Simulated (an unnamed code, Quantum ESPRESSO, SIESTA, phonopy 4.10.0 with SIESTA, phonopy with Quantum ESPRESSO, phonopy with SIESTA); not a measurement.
# Li3OF (Pm-3m): converging finite-displacement phonons, part 2 of 3

Which setting is enough for the force constants of Li3OF (Pm-3m)?

Quantum ESPRESSO 7.5; DFT LDA, plane waves, GBRV ultrasoft pseudopotentials (first level; the others are named where they enter).

So far, highest optical zone-centre mode (no LO-TO term) (cm⁻¹): step 5 (force constants by phonopy, Quantum ESPRESSO LDA (own cell)) 809.

The structure was built from a prototype and need not be the compound's stable phase.

## Step 7: Force constants by phonopy, k mesh 8×8×8

Level of this step: DFT LDA, numerical atomic orbitals (DZP), PseudoDojo norm-conserving pseudopotentials converted to PSML (phonopy 4.10.0 with SIESTA).

phonons.py

```python
import numpy as np
import phonopy

ph = phonopy.load('phonopy_disp.yaml', produce_fc=False, is_nac=False)
f = np.load('forces.npy')
ph.forces = f - f.mean(axis=1, keepdims=True)
ph.produce_force_constants()
ph.symmetrize_force_constants()
ph.run_qpoints([[0, 0, 0]])
print('THz', np.round(ph.qpoints.frequencies[0], 3))
ph.set_irreps([0, 0, 0], degeneracy_tolerance=0.05)
ph.show_irreps()
```

On the command line:

```sh
> python phonons.py
```

Log:

```text
THz [-6.227 -6.227 -6.227 -5.702 -5.702 -5.702 -0.    -0.     0.    12.305
 12.305 12.305 24.282 24.282 24.282]

-------------------------------
  Irreducible representations
-------------------------------
q-point: [0. 0. 0.]
Point group: m-3m
Point group at q-point: m-3m

Original rotation matrices:

     1         2         3         4         5         6
 --------  --------  --------  --------  --------  --------
  1  0  0  -1  0  0   0 -1  0   0  1  0  -1  0  0   1  0  0
  0  1  0   0 -1  0   1  0  0  -1  0  0   0 -1  0   0  1  0
  0  0  1   0  0 -1   0  0  1   0  0 -1   0  0  1   0  0 -1

     7         8         9        10        11        12
 --------  --------  --------  --------  --------  --------
[...]
13        14        15        16        17        18
 --------  --------  --------  --------  --------  --------
[...]
37        38        39        40        41        42
[...]
43        44        45        46        47        48
[...]
Transformation matrix:

 1.000  0.000  0.000
 0.000  1.000  0.000
[...]
C2        sgd       C3        S6        C4        S4
[...]
C3        S6        C2        sgd       C3        S6
[...]
C4        S4        C3        S6        C4        S4
[...]
C3        S6        C2        sgd       C3        S6
 --------  --------  --------  --------  --------  --------
[...]
C2        sgd       C3        S6        C4        S4
 --------  --------  --------  --------  --------  --------
[...]
0  0 -1   0  0  1   0  0 -1   0  0  1   0  0 -1   0  0  1
  0 -1  0   0  1  0  -1  0  0   1  0  0   0  1  0   0 -1  0

Character table:

  1 (  -6.227): T2u
    ( 3,   0.0) ( 3, 180.0) ( 1, 180.0) ( 1,   0.0) ( 1, 180.0) ( 1,   0.0)
    ( 1, 180.0) ( 1,   0.0) ( 1, 180.0) ( 1,   0.0) ( 1,   0.0) ( 1, 180.0)
    ( 1, 180.0) ( 1,   0.0) ( 1,   0.0) ( 1, 180.0) ( 0,   0.0) ( 0,   0.0)
[...]
4 (  -5.702): T1u
[...]
7 (  -0.000): T1u
[...]
10 (  12.305): T1u
[...]
13 (  24.282): T1u
[...]
( 0,   0.0) ( 0,   0.0) ( 1, 180.0) ( 1,   0.0) ( 0,   0.0) ( 0,   0.0)
    ( 1, 180.0) ( 1,   0.0) ( 0,   0.0) ( 0,   0.0) ( 1,   0.0) ( 1, 180.0)
```

The highest optical mode goes from 808.9 cm⁻¹ in the first run to 810.0 cm⁻¹ in the same cell.

## Step 8: The two compared: Quantum ESPRESSO LDA GBRV ultrasoft 45 (own cell) and SIESTA LDA DZP, k 8x8x8

Both runs label their modes, so like is set beside like.

Worked out from the results:

* root-mean-square difference: 63.08 cm⁻¹
* largest difference: 126.0 cm⁻¹

Optical modes, paired by symmetry label. Frequencies side by side, by row:

```
q (reciprocal lattice)  mode  Quantum ESPRESSO LDA GBRV ultrasoft 45 (own cell) (cm⁻¹)  SIESTA LDA DZP, k 8x8x8 (cm⁻¹)
                 0 0 0     1                                                    -194.3                          -190.2
                 0 0 0     2                                                    -194.3                          -190.2
                 0 0 0     3                                                    -194.3                          -190.2
                 0 0 0     4                                                    -81.65                          -207.7
                 0 0 0     5                                                    -81.65                          -207.7
                 0 0 0     6                                                    -81.65                          -207.7
                 0 0 0    10                                                     407.4                           410.4
                 0 0 0    11                                                     407.4                           410.4
                 0 0 0    12                                                     407.4                           410.4
                 0 0 0    13                                                     808.9                             810
                 0 0 0    14                                                     808.9                             810
                 0 0 0    15                                                     808.9                             810
```

The largest difference on the solved modes is 126.0 cm⁻¹, 16 % of the first level's highest frequency, on a mode that goes from 82i to 208i cm⁻¹.

## Step 9: Displaced cells, k mesh 2×2×2

forces.py

```python
import os
import numpy as np
from ase.io import read, write
from ase.units import Rydberg
from ase.calculators.siesta import Siesta
from ase.calculators.siesta.parameters import Species
from glob import glob

def calculator(label):
    return Siesta(label='siesta', directory=label, command='mpirun -n 2 siesta < PREFIX.fdf > PREFIX.out', xc='PW92', basis_set='DZP',
                  energy_shift=0.02 * Rydberg, mesh_cutoff=800 * Rydberg, spin='non-polarized', pseudo_path=os.path.abspath('pseudo'), symlink_pseudos=True,
                  species=[Species(symbol=e, basis_set='DZP', pseudopotential=e + '.psml') for e in ['F', 'O', 'Li']],
                  fdf_arguments={'kgrid.MonkhorstPack': ['2 0 0 0.0', '0 2 0 0.0', '0 0 2 0.0'], 'SCF.DM.Tolerance': 1e-6, 'MaxSCFIterations': 200, 'SCF.MustConverge': True,
                                 'ElectronicTemperature': '0.01 eV', 'SCF.Mixer.Weight': 0.2, 'SCF.Mixer.History': 8, 'Diag.ParallelOverK': True, 'PAO.Polarization.NonPerturbative': True,
                                 'Grid.CellSampling': ['0.5 0.5 0.0', '0.5 0.0 0.5', '0.0 0.5 0.5']})

forces = []
for name in sorted(glob('POSCAR-*')):
    atoms = read(name, format='vasp')
    atoms.calc = calculator(name.replace('POSCAR', 'disp'))
    forces.append(atoms.get_forces())
    print(name, 'energy', round(atoms.get_potential_energy(), 6), 'eV  largest force', round(float(abs(forces[-1]).max()), 5), 'eV/A', flush=True)
np.save('forces.npy', np.array(forces))
```

POSCAR

```
F  O  Li
 1.0000000000000000
     3.5841970000000010    0.0000000000000000    0.0000000000000000
     0.0000000000000000    3.5841970000000010    0.0000000000000000
     0.0000000000000000    0.0000000000000000    3.5841970000000010
 F   O   Li 
   1   1   3
Direct
  0.0000000000000000  0.0000000000000000  0.0000000000000000
  0.5000000000000000  0.5000000000000000  0.5000000000000000
  0.5000000000000000  0.5000000000000000  0.0000000000000000
  0.5000000000000000  0.0000000000000000  0.5000000000000000
  0.0000000000000000  0.5000000000000000  0.5000000000000000
```

displace.py

```python
import phonopy
from phonopy.interface.calculator import read_crystal_structure, write_supercells_with_displacements

cell, info = read_crystal_structure('POSCAR', interface_mode='vasp')
ph = phonopy.Phonopy(cell, supercell_matrix=[1, 1, 1], primitive_matrix='P')
ph.generate_displacements(distance=0.02)
write_supercells_with_displacements('vasp', ph.supercell, ph.supercells_with_displacements)
ph.save('phonopy_disp.yaml')
print(len(ph.supercells_with_displacements), 'displaced supercells of', len(ph.supercell), 'atoms')
```

On the command line:

```sh
> python displace.py
> python forces.py
```

Log:

```text
POSCAR-001 energy -1702.798595 eV  largest force 0.04023 eV/A
POSCAR-002 energy -1702.796165 eV  largest force 0.23405 eV/A
POSCAR-003 energy -1702.797334 eV  largest force 0.17536 eV/A
```

The largest force components lie between 0.040 and 0.23 eV/Å.

## Step 10: Force constants by phonopy, k mesh 2×2×2

phonons.py is that of step 7.

On the command line:

```sh
> python phonons.py
```

Log:

```text
THz [-8.612 -8.612 -8.612 -6.523 -6.523 -6.523 -0.     0.     0.    11.482
 11.482 11.482 23.425 23.425 23.425]

-------------------------------
  Irreducible representations
-------------------------------
q-point: [0. 0. 0.]
Point group: m-3m
Point group at q-point: m-3m

Original rotation matrices:

     1         2         3         4         5         6
 --------  --------  --------  --------  --------  --------
  1  0  0  -1  0  0   0 -1  0   0  1  0  -1  0  0   1  0  0
  0  1  0   0 -1  0   1  0  0  -1  0  0   0 -1  0   0  1  0
  0  0  1   0  0 -1   0  0  1   0  0 -1   0  0  1   0  0 -1

     7         8         9        10        11        12
 --------  --------  --------  --------  --------  --------
[...]
13        14        15        16        17        18
 --------  --------  --------  --------  --------  --------
[...]
37        38        39        40        41        42
[...]
43        44        45        46        47        48
[...]
Transformation matrix:

 1.000  0.000  0.000
 0.000  1.000  0.000
[...]
C2        sgd       C3        S6        C4        S4
[...]
C3        S6        C2        sgd       C3        S6
[...]
C4        S4        C3        S6        C4        S4
[...]
C3        S6        C2        sgd       C3        S6
 --------  --------  --------  --------  --------  --------
[...]
C2        sgd       C3        S6        C4        S4
 --------  --------  --------  --------  --------  --------
[...]
0  0 -1   0  0  1   0  0 -1   0  0  1   0  0 -1   0  0  1
  0 -1  0   0  1  0  -1  0  0   1  0  0   0  1  0   0 -1  0

Character table:

  1 (  -8.612): T2u
    ( 3,   0.0) ( 3, 180.0) ( 1, 180.0) ( 1,   0.0) ( 1, 180.0) ( 1,   0.0)
    ( 1, 180.0) ( 1,   0.0) ( 1, 180.0) ( 1,   0.0) ( 1,   0.0) ( 1, 180.0)
    ( 1, 180.0) ( 1,   0.0) ( 1,   0.0) ( 1, 180.0) ( 0,   0.0) ( 0,   0.0)
[...]
4 (  -6.523): T1u
[...]
7 (  -0.000): T1u
[...]
10 (  11.482): T1u
[...]
13 (  23.425): T1u
[...]
( 0,   0.0) ( 0,   0.0) ( 1, 180.0) ( 1,   0.0) ( 0,   0.0) ( 0,   0.0)
    ( 1, 180.0) ( 1,   0.0) ( 0,   0.0) ( 0,   0.0) ( 1,   0.0) ( 1, 180.0)
```

The highest optical mode goes from 809 cm⁻¹ in the first run to 781 cm⁻¹ in the same cell.

## Step 11: Side by side: Quantum ESPRESSO LDA GBRV ultrasoft 45 (own cell) and SIESTA LDA DZP, k 2x2x2

Numbers from this step:

- root-mean-square difference: 105.1 cm⁻¹
- largest difference: 205.6 cm⁻¹

Optical modes, paired by symmetry label. Frequencies side by side, by row:

```
q (reciprocal lattice)  mode  Quantum ESPRESSO LDA GBRV ultrasoft 45 (own cell) (cm⁻¹)  SIESTA LDA DZP, k 2x2x2 (cm⁻¹)
                 0 0 0     1                                                    -194.3                          -217.6
                 0 0 0     2                                                    -194.3                          -217.6
                 0 0 0     3                                                    -194.3                          -217.6
                 0 0 0     4                                                    -81.65                          -287.2
                 0 0 0     5                                                    -81.65                          -287.2
                 0 0 0     6                                                    -81.65                          -287.2
                 0 0 0    10                                                     407.4                             383
                 0 0 0    11                                                     407.4                             383
                 0 0 0    12                                                     407.4                             383
                 0 0 0    13                                                     808.9                           781.4
                 0 0 0    14                                                     808.9                           781.4
                 0 0 0    15                                                     808.9                           781.4
```

The largest difference on the solved modes is 205.6 cm⁻¹, 25 % of the first level's highest frequency, on a mode that goes from 82i to 287i cm⁻¹.

## Step 12: Forces on displaced atoms, k mesh 3×3×3

Edit forces.py of step 9 so:

```diff
@@ -12,3 +12,3 @@
                   species=[Species(symbol=e, basis_set='DZP', pseudopotential=e + '.psml') for e in ['F', 'O', 'Li']],
-                  fdf_arguments={'kgrid.MonkhorstPack': ['2 0 0 0.0', '0 2 0 0.0', '0 0 2 0.0'], 'SCF.DM.Tolerance': 1e-6, 'MaxSCFIterations': 200, 'SCF.MustConverge': True,
+                  fdf_arguments={'kgrid.MonkhorstPack': ['3 0 0 0.0', '0 3 0 0.0', '0 0 3 0.0'], 'SCF.DM.Tolerance': 1e-6, 'MaxSCFIterations': 200, 'SCF.MustConverge': True,
                                  'ElectronicTemperature': '0.01 eV', 'SCF.Mixer.Weight': 0.2, 'SCF.Mixer.History': 8, 'Diag.ParallelOverK': True, 'PAO.Polarization.NonPerturbative': True,
```

POSCAR is that of step 9.

displace.py is that of step 9.

On the command line:

```sh
> python displace.py
> python forces.py
```

Log:

```text
POSCAR-001 energy -1702.924695 eV  largest force 0.04023 eV/A
POSCAR-002 energy -1702.922007 eV  largest force 0.2649 eV/A
POSCAR-003 energy -1702.923312 eV  largest force 0.18911 eV/A
```

The largest force components lie between 0.040 and 0.26 eV/Å.

## Step 13: Force constants by phonopy, k mesh 3×3×3

phonons.py is that of step 10.

On the command line:

```sh
> python phonons.py
```

Log:

```text
THz [-6.391 -6.391 -6.391 -5.676 -5.676 -5.676  0.     0.     0.    12.424
 12.424 12.424 24.388 24.388 24.388]

-------------------------------
  Irreducible representations
-------------------------------
q-point: [0. 0. 0.]
Point group: m-3m
Point group at q-point: m-3m

Original rotation matrices:

     1         2         3         4         5         6
 --------  --------  --------  --------  --------  --------
  1  0  0  -1  0  0   0 -1  0   0  1  0  -1  0  0   1  0  0
  0  1  0   0 -1  0   1  0  0  -1  0  0   0 -1  0   0  1  0
  0  0  1   0  0 -1   0  0  1   0  0 -1   0  0  1   0  0 -1

     7         8         9        10        11        12
 --------  --------  --------  --------  --------  --------
[...]
13        14        15        16        17        18
 --------  --------  --------  --------  --------  --------
[...]
37        38        39        40        41        42
[...]
43        44        45        46        47        48
[...]
Transformation matrix:

 1.000  0.000  0.000
 0.000  1.000  0.000
[...]
C2        sgd       C3        S6        C4        S4
[...]
C3        S6        C2        sgd       C3        S6
[...]
C4        S4        C3        S6        C4        S4
[...]
C3        S6        C2        sgd       C3        S6
 --------  --------  --------  --------  --------  --------
[...]
C2        sgd       C3        S6        C4        S4
 --------  --------  --------  --------  --------  --------
[...]
0  0 -1   0  0  1   0  0 -1   0  0  1   0  0 -1   0  0  1
  0 -1  0   0  1  0  -1  0  0   1  0  0   0  1  0   0 -1  0

Character table:

  1 (  -6.391): T2u
    ( 3,   0.0) ( 3, 180.0) ( 1, 180.0) ( 1,   0.0) ( 1, 180.0) ( 1,   0.0)
    ( 1, 180.0) ( 1,   0.0) ( 1, 180.0) ( 1,   0.0) ( 1,   0.0) ( 1, 180.0)
    ( 1, 180.0) ( 1,   0.0) ( 1,   0.0) ( 1, 180.0) ( 0,   0.0) ( 0,   0.0)
[...]
4 (  -5.676): T1u
[...]
7 (  -0.000): T1u
[...]
10 (  12.424): T1u
[...]
13 (  24.388): T1u
[...]
( 0,   0.0) ( 0,   0.0) ( 1, 180.0) ( 1,   0.0) ( 0,   0.0) ( 0,   0.0)
    ( 1, 180.0) ( 1,   0.0) ( 0,   0.0) ( 0,   0.0) ( 1,   0.0) ( 1, 180.0)
```

The highest optical mode goes from 809 cm⁻¹ in the first run to 814 cm⁻¹ in the same cell.

## Step 14: The two compared: Quantum ESPRESSO LDA GBRV ultrasoft 45 (own cell) and SIESTA LDA DZP, k 3x3x3

Numbers from this step:

| Quantity | Value |
| --- | --- |
| root-mean-square difference | 65.95 cm⁻¹ |
| largest difference | 131.5 cm⁻¹ |

Optical modes, paired by symmetry label. Frequencies side by side, by row:

```
q (reciprocal lattice)  mode  Quantum ESPRESSO LDA GBRV ultrasoft 45 (own cell) (cm⁻¹)  SIESTA LDA DZP, k 3x3x3 (cm⁻¹)
                 0 0 0     1                                                    -194.3                          -189.3
                 0 0 0     2                                                    -194.3                          -189.3
                 0 0 0     3                                                    -194.3                          -189.3
                 0 0 0     4                                                    -81.65                          -213.2
                 0 0 0     5                                                    -81.65                          -213.2
                 0 0 0     6                                                    -81.65                          -213.2
                 0 0 0    10                                                     407.4                           414.4
                 0 0 0    11                                                     407.4                           414.4
                 0 0 0    12                                                     407.4                           414.4
                 0 0 0    13                                                     808.9                           813.5
                 0 0 0    14                                                     808.9                           813.5
                 0 0 0    15                                                     808.9                           813.5
```

The largest difference on the solved modes is 131.5 cm⁻¹, 16 % of the first level's highest frequency, on a mode that goes from 82i to 213i cm⁻¹.

## Step 15: Displaced cells, k mesh 4×4×4

Edit forces.py of step 12 so:

```diff
@@ -12,3 +12,3 @@
                   species=[Species(symbol=e, basis_set='DZP', pseudopotential=e + '.psml') for e in ['F', 'O', 'Li']],
-                  fdf_arguments={'kgrid.MonkhorstPack': ['3 0 0 0.0', '0 3 0 0.0', '0 0 3 0.0'], 'SCF.DM.Tolerance': 1e-6, 'MaxSCFIterations': 200, 'SCF.MustConverge': True,
+                  fdf_arguments={'kgrid.MonkhorstPack': ['4 0 0 0.0', '0 4 0 0.0', '0 0 4 0.0'], 'SCF.DM.Tolerance': 1e-6, 'MaxSCFIterations': 200, 'SCF.MustConverge': True,
                                  'ElectronicTemperature': '0.01 eV', 'SCF.Mixer.Weight': 0.2, 'SCF.Mixer.History': 8, 'Diag.ParallelOverK': True, 'PAO.Polarization.NonPerturbative': True,
```

POSCAR is that of step 12.

displace.py is that of step 12.

On the command line:

```sh
> python displace.py
> python forces.py
```

Log:

```text
POSCAR-001 energy -1702.908408 eV  largest force 0.04057 eV/A
POSCAR-002 energy -1702.905776 eV  largest force 0.2598 eV/A
POSCAR-003 energy -1702.907052 eV  largest force 0.18654 eV/A
```

The largest force components lie between 0.041 and 0.26 eV/Å.

## Step 16: From forces to phonons, k mesh 4×4×4

phonons.py is that of step 13.

On the command line:

```sh
> python phonons.py
```

Log:

```text
THz [-6.412 -6.412 -6.412 -5.722 -5.722 -5.722  0.     0.     0.    12.272
 12.272 12.272 24.211 24.211 24.211]

-------------------------------
  Irreducible representations
-------------------------------
q-point: [0. 0. 0.]
Point group: m-3m
Point group at q-point: m-3m

Original rotation matrices:

     1         2         3         4         5         6
 --------  --------  --------  --------  --------  --------
  1  0  0  -1  0  0   0 -1  0   0  1  0  -1  0  0   1  0  0
  0  1  0   0 -1  0   1  0  0  -1  0  0   0 -1  0   0  1  0
  0  0  1   0  0 -1   0  0  1   0  0 -1   0  0  1   0  0 -1

     7         8         9        10        11        12
 --------  --------  --------  --------  --------  --------
[...]
13        14        15        16        17        18
 --------  --------  --------  --------  --------  --------
[...]
37        38        39        40        41        42
[...]
43        44        45        46        47        48
[...]
Transformation matrix:

 1.000  0.000  0.000
 0.000  1.000  0.000
[...]
C2        sgd       C3        S6        C4        S4
[...]
C3        S6        C2        sgd       C3        S6
[...]
C4        S4        C3        S6        C4        S4
[...]
C3        S6        C2        sgd       C3        S6
 --------  --------  --------  --------  --------  --------
[...]
C2        sgd       C3        S6        C4        S4
 --------  --------  --------  --------  --------  --------
[...]
0  0 -1   0  0  1   0  0 -1   0  0  1   0  0 -1   0  0  1
  0 -1  0   0  1  0  -1  0  0   1  0  0   0  1  0   0 -1  0

Character table:

  1 (  -6.412): T2u
    ( 3,   0.0) ( 3, 180.0) ( 1, 180.0) ( 1,   0.0) ( 1, 180.0) ( 1,   0.0)
    ( 1, 180.0) ( 1,   0.0) ( 1, 180.0) ( 1,   0.0) ( 1,   0.0) ( 1, 180.0)
    ( 1, 180.0) ( 1,   0.0) ( 1,   0.0) ( 1, 180.0) ( 0,   0.0) ( 0,   0.0)
[...]
4 (  -5.722): T1u
[...]
7 (  -0.000): T1u
[...]
10 (  12.272): T1u
[...]
13 (  24.211): T1u
[...]
( 0,   0.0) ( 0,   0.0) ( 1, 180.0) ( 1,   0.0) ( 0,   0.0) ( 0,   0.0)
    ( 1, 180.0) ( 1,   0.0) ( 0,   0.0) ( 0,   0.0) ( 1,   0.0) ( 1, 180.0)
```

The highest optical mode goes from 808.9 cm⁻¹ in the first run to 807.6 cm⁻¹ in the same cell.

(Continued in part 3 of 3.)

[Host names and launcher messages were left out of these logs when they were recorded.]

[Logs are printed without paths, hosts, clocks, repeated set-up lines and the standing remarks that a program may print on its own settings, such as how far it seeks lower states.]

[Hosts, paths, dates, database ids (printed as entryN), source tags and the programs' standing remarks are cut or masked in the printed files.]
